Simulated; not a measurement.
# Superlattices: InGaAs2 by DFT and G0W0, part 2 of 2

Aim: follow the gap through superlattices (InGaAs2).

LDA, HSE06 and G0W0, plane waves, PAW. Known limits of the many-body steps: not at the basis limit; no spin-orbit coupling; coarse k mesh.

So far. Step 3 (InGaAs2, (InAs)1(GaAs)1 along [001]: G0W0): The gap on the mesh goes from 0.88 eV to 1.15 eV, a correction of +0.27 eV. Between the two edge states, bare exchange in place of the xc potential would open the gap by 4.65 eV, and correlation takes back 4.38 eV. Step 4 (InGaAs2, (InAs)1(GaAs)1 along [001]: HSE06): The gap stands +0.88 eV against LDA.

The structure was built from a prototype and need not be the compound's stable phase.

In doubt: masses and optical values from hybrid runs of this build are listed as unsure, which bears on the screening that GW takes from such a start.

## Step 5: InGaAs2, (InAs)2(GaAs)2 along [001]: LDA

This step: DFT, LDA, plane waves, PAW; PAW set soft_1.

File input.yaml:

```yaml
crystal:
  lattice:
    - [4.1081292808, 0.0, 0.0]
    - [0.0, 4.1079186382, 0.0]
    - [0.0, 0.0, 11.6754664999]
  atoms:
    - { symbol: In, position: [0.0, 0.0, 0.0657770845] }
    - { symbol: As, position: [0.5, 0.0, 0.1997423014] }
    - { symbol: In, position: [0.5, 0.5, 0.3337234138] }
    - { symbol: As, position: [0.0, 0.5, 0.4687714798] }
    - { symbol: Ga, position: [0.0, 0.0, 0.5836862269] }
    - { symbol: As, position: [0.5, 0.0, 0.6997546627] }
    - { symbol: Ga, position: [0.5, 0.5, 0.8158183044] }
    - { symbol: As, position: [0.0, 0.5, 0.9307337161] }
kpoints:
  mp_grid: { grid: [6, 6, 2] }
  band_path:
    path:
      - [[0.0, 0.0, 0.0], [0.5, 0.0, 0.0], [0.5, 0.5, 0.0], [0.0, 0.5, 0.0], [0.0, 0.0, 0.0], [0.0, 0.0, 0.5], [0.5, 0.0, 0.5], [0.5, 0.5, 0.5], [0.0, 0.5, 0.5], [0.0, 0.0, 0.5]]
      - [[0.5, 0.0, 0.0], [0.5, 0.0, 0.5]]
      - [[0.0, 0.5, 0.0], [0.0, 0.5, 0.5]]
      - [[0.5, 0.5, 0.0], [0.5, 0.5, 0.5]]
    npoints: 10
hamiltonian:
  xc: lda
  pseudopotentials: { kind: paw, paw: { folder: soft_1 }, xc_functional: pbe }
scf:
  occupations: { method: fermi_dirac, width: 0.02 }
  n_extra_bands: 6
output:
  eigenvalues: true
  forces: true
  stress: true
```

Started as:

```console
$ dft run input.yaml --threads 32 --pin off --max-ram 82944MiB --backend cuda --events-out ev --progress --plain --runs-dir out --devices 1 --max-vram 78GiB
```

Numbers of over 12 decimals in the logs are rounded to 6 here.

What it wrote:

```text
[...]
GPUs: using 1 of 1 available (devices: 1).
[...]
GPU FFT provider: cuFFT
GPU libraries: cuBLAS 13.8.1, cuFFT 12.4.0, cuSOLVER 12.3.2
[...]
Crystal: 8 atoms, lattice volume = 197.034 Å³
Basis set: ecut = 420 eV, 3887 PW (Γ)
Bands: 62, of which v1, the nominal top of the filled ones, is band 56 counted from 1 (55 counted from 0)
[...]
k-point 0: bands = [... 52 lower, 6.2785, 7.6663, 7.6678, 7.7908, 7.7910, 8.9812, 9.1103, 9.8979, ... 2 higher]
  k-point 1: bands = [... 52 lower, 6.9978, 6.9979, 7.3375, 7.3380, 8.9220, 9.0012, 9.6912, 9.6984, ... 2 higher]
  k-point 2: bands = [... 52 lower, 6.1938, 6.3992, 7.1115, 7.6847, 9.1775, 9.3016, 10.0109, 10.2959, ... 2 higher]
  k-point 31: bands = [... 52 lower, 4.9016, 4.9094, 4.9094, 4.9124, 10.0516, 10.0812, 10.1742, 10.2254, ... 2 higher]
[key lines of the parts left out:]
SCF converged after 10 iterations
Free energy (F): -37425.020821 eV
Fermi energy:    7.791796 eV
P = ⅓ Tr σ = -0.0123 GPa (-0.123 kbar)
```

Run time: 3 s. Hardware: 1 × NVIDIA GB200 (shared by 2 runs) with 32 threads of Arm Neoverse V2, shared host; peak memory 1.1 GiB.

This step gave:

- pressure: -0.01230 GPa
- gap: 2.25e-4 eV
- valence top at: Γ
- conduction bottom at: Γ
- least direct gap: 2.25e-4 eV

At this level the bands touch or overlap.

The structure is tetragonal, space group P-4m2 (No. 115). The conventional cell has a = 4.108 Å, b = 4.108 Å, c = 11.675 Å, α = 90.00°, β = 90.00°, γ = 90.00°. In has 4 As at 2.58 to 2.59 Å nearest. Nearest to As lie 4 In at 2.58 Å. As has 2 Ga at 2.45 Å and 2 In at 2.59 Å nearest. Nearest to Ga lie 4 As at 2.45 to 2.46 Å. Nearest to As lie 4 Ga at 2.46 Å. It derives from InAs. Farther neighbours are not listed.

The structure was relaxed with LDA.

## Step 6: InGaAs2, (InAs)2(GaAs)2 along [001]: HSE06

This step: DFT, HSE06, plane waves, PAW; PAW set soft_1.

File input.yaml:

```yaml
crystal:
  lattice:
    - [4.1081292808, 0.0, 0.0]
    - [0.0, 4.1079186382, 0.0]
    - [0.0, 0.0, 11.6754664999]
  atoms:
    - { symbol: In, position: [0.0, 0.0, 0.0657770845] }
    - { symbol: As, position: [0.5, 0.0, 0.1997423014] }
    - { symbol: In, position: [0.5, 0.5, 0.3337234138] }
    - { symbol: As, position: [0.0, 0.5, 0.4687714798] }
    - { symbol: Ga, position: [0.0, 0.0, 0.5836862269] }
    - { symbol: As, position: [0.5, 0.0, 0.6997546627] }
    - { symbol: Ga, position: [0.5, 0.5, 0.8158183044] }
    - { symbol: As, position: [0.0, 0.5, 0.9307337161] }
kpoints:
  mp_grid: { grid: [6, 6, 2] }
hamiltonian:
  xc: hse06
  pseudopotentials: { kind: paw, paw: { folder: soft_1 } }
scf:
  occupations: { method: fermi_dirac, width: 0.03 }
  n_extra_bands: 6
output:
  eigenvalues: true
```

What it wrote:

```text
[...]
GPUs: using 1 of 1 available (devices: 1).
[...]
Crystal: 8 atoms, lattice volume = 197.034 Å³
Basis set: ecut = 420 eV, 3887 PW (Γ)
Bands: 62, of which v1, the nominal top of the filled ones, is band 56 counted from 1 (55 counted from 0)
Symmetry: 4 space group operations
[...]
k-points: 32 of 72
[...]
Fermi energy:    8.179819 eV
[...]
--- Band table (eV; the first three rows and the last of 32) ---
  k-point 0: bands = [... 52 lower, 6.0848, 7.5941, 7.7095, 7.7098, 8.6276, 9.6040, 9.7785, 10.5722, ... 1 higher]
  k-point 1: bands = [... 52 lower, 6.8673, 6.8674, 7.2378, 7.2384, 9.5782, 9.6527, 10.4241, 10.4893, ... 1 higher]
  k-point 2: bands = [... 52 lower, 5.9940, 6.2141, 7.0150, 7.5960, 9.9198, 10.0043, 10.7501, 11.0492, ... 1 higher]
  k-point 31: bands = [... 52 lower, 4.5961, 4.5962, 4.6222, 4.6227, 10.6830, 10.7448, 10.8186, 10.9045, ... 1 higher]
[key lines of the parts left out:]
Free energy (F): -38202.454959 eV
```

It took 11 s on 1 × NVIDIA GB200 (shared by 2 runs) with 32 threads; peak memory 2 GiB; 25 s of CPU time.

Numbers from this step:

```
gap                  : 0.9178 eV
valence top at       : k = Γ
conduction bottom at : k = Γ
least direct gap     : 0.9178 eV
```

The gap stands +0.92 eV against LDA.

## Step 7: The series together

Gaps in eV; G0W0 is the gap on the mesh, lowered by the amount that the mesh misses the start's edges, a rough step that assumes the same correction there; * marks bindings not settled in the k mesh.

```tsv
member	atoms	space group	LDA	HSE06	spin-orbit change	G0W0	exciton binding	GW time
InGaAs2, (InAs)1(GaAs)1 along [001]	4	P-4m2	0.00	0.88	-	1.15	-	54 s
InGaAs2, (InAs)2(GaAs)2 along [001]	8	P-4m2	0.00	0.92	-	-	-	-
```

## Step 8: Outcome

```yaml
ingaas2_inas_1_gaas_1_along_001: LDA 0.00, HSE06 0.88, G0W0 1.15 eV
ingaas2_inas_2_gaas_2_along_001: LDA 0.00, HSE06 0.92 eV
```

No sound G0W0 result stands for (InAs)2(GaAs)2 along [001]: the run was not made, did not end or was set aside. The structures are generated and relaxed with symmetry kept; the mixed members are model cells. Bands and cutoff are finite, so the gap is not at the basis limit. The miss can reach some tenths of an eV and take either sign; the mesh is an error of its own. The 6×6×4 mesh is coarse for this cell (its supercell is 23 Å along the shortest edge). The RPA ε∞ on it, from the HSE06 start, is 11.72, 14.31 and 14.32; such meshes misread the long-range screening, most where the gap is narrow. The many-body steps are scalar-relativistic: spin-orbit coupling is not in them.

[Paths, hosts, dates, memory and timing lines, banners, echoed tables and standing remarks are left out of the program output.]

[Logs are printed without paths, hosts, clocks, repeated set-up lines and the standing remarks that a program may print on its own settings, such as how far it seeks lower states.]

[Runs of the session that timed out or met a known fault of the program may be left out.]

[Cells called generated may have been cut or substituted from an entry of the Crystallography Open Database or the Materials Project.]

[Hosts, paths, dates, database ids (printed as entryN), source tags and the programs' standing remarks are cut or masked in the printed files.]
